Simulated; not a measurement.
Records of electronic-structure calculations.

```cif
data_pt8se
_symmetry_space_group_name_H-M 'P 1'
_symmetry_Int_Tables_number 1
_cell_length_a 5.5437
_cell_length_b 2.7719
_cell_length_c 24.6046
_cell_angle_alpha 90.000
_cell_angle_beta 90.000
_cell_angle_gamma 90.000
_cell_volume 378.08
loop_
_atom_site_label
_atom_site_type_symbol
_atom_site_fract_x
_atom_site_fract_y
_atom_site_fract_z
_atom_site_occupancy
Pt1 Pt 0.25000 0.50000 0.34546 1
Pt2 Pt 0.75000 0.50000 0.34546 1
Pt3 Pt 0.00000 0.00000 0.42512 1
Pt4 Pt 0.50000 0.00000 0.42512 1
Pt5 Pt 0.25000 0.50000 0.50385 1
Pt6 Pt 0.75000 0.50000 0.50773 1
Pt7 Pt 0.99162 0.00000 0.58855 1
Pt8 Pt 0.50838 0.00000 0.58855 1
Se9 Se 0.25000 0.50000 0.65205 1
_calc_subject 'Simulated STM of Pt(100)-(2x1)-Se, hollow site'
_calc_method 'plane-wave DFT, PBE-D3(BJ), built-in PAW; Tersoff-Hamann images (and 1 further level or step)'
_calc_program 'unnamed code'
_calc_settings_of_one_run 'cutoff 420 eV, 12×22×1 k-mesh, Fermi-Dirac occupations, smearing width 0.05 eV, surface Pt(100)-(2x1)-Se, hollow site, biases (-0.05, -0.4, -1.2, 0.05, 0.4, 1.2) V, heights (2.5, 4) Å'
_calc_cost '4 runs, 6.9 min in all on 4 threads of Arm Neoverse V2, shared host (the runs of this entry)'
_calc_notes 'The program’s warnings: xc potential rough in thin density. Windows of 0.1 eV or less hold few states of the mesh, so their images are sensitive to sampling. The in-plane cell was held at the value typed in, not relaxed. Spin-orbit coupling is left out, which matters for the bands of elements this heavy.'
_calc_work_function '4.29 eV'
_calc_filled_states_sample_bias_minus_0p05_v_setpoint_the_mean_density_at_4_a 'corrugation 0.62 Å, highest 1.4 Å off the nearest upper atom (Se)'
_calc_filled_states_sample_bias_minus_0p4_v_setpoint_the_mean_density_at_4_a 'corrugation 0.80 Å, highest 1.4 Å off the nearest upper atom (Se)'
_calc_filled_states_sample_bias_minus_1p2_v_setpoint_the_mean_density_at_4_a 'corrugation 0.82 Å, highest 1.4 Å off the nearest upper atom (Se)'
_calc_empty_states_sample_bias_plus_0p05_v_setpoint_the_mean_density_at_4_a 'corrugation 0.61 Å, highest 1.4 Å off the nearest upper atom (Se)'
_calc_empty_states_sample_bias_plus_0p4_v_setpoint_the_mean_density_at_4_a 'corrugation 0.64 Å, highest over Se'
_calc_empty_states_sample_bias_plus_1p2_v_setpoint_the_mean_density_at_4_a 'corrugation 0.76 Å, highest over Se'
```

[Logs are printed without paths, hosts, clocks, repeated set-up lines and the standing remarks that a program may print on its own settings, such as how far it seeks lower states.]

[Hosts, paths, dates, database ids (printed as entryN), source tags and the programs' standing remarks are cut or masked in the printed files.]
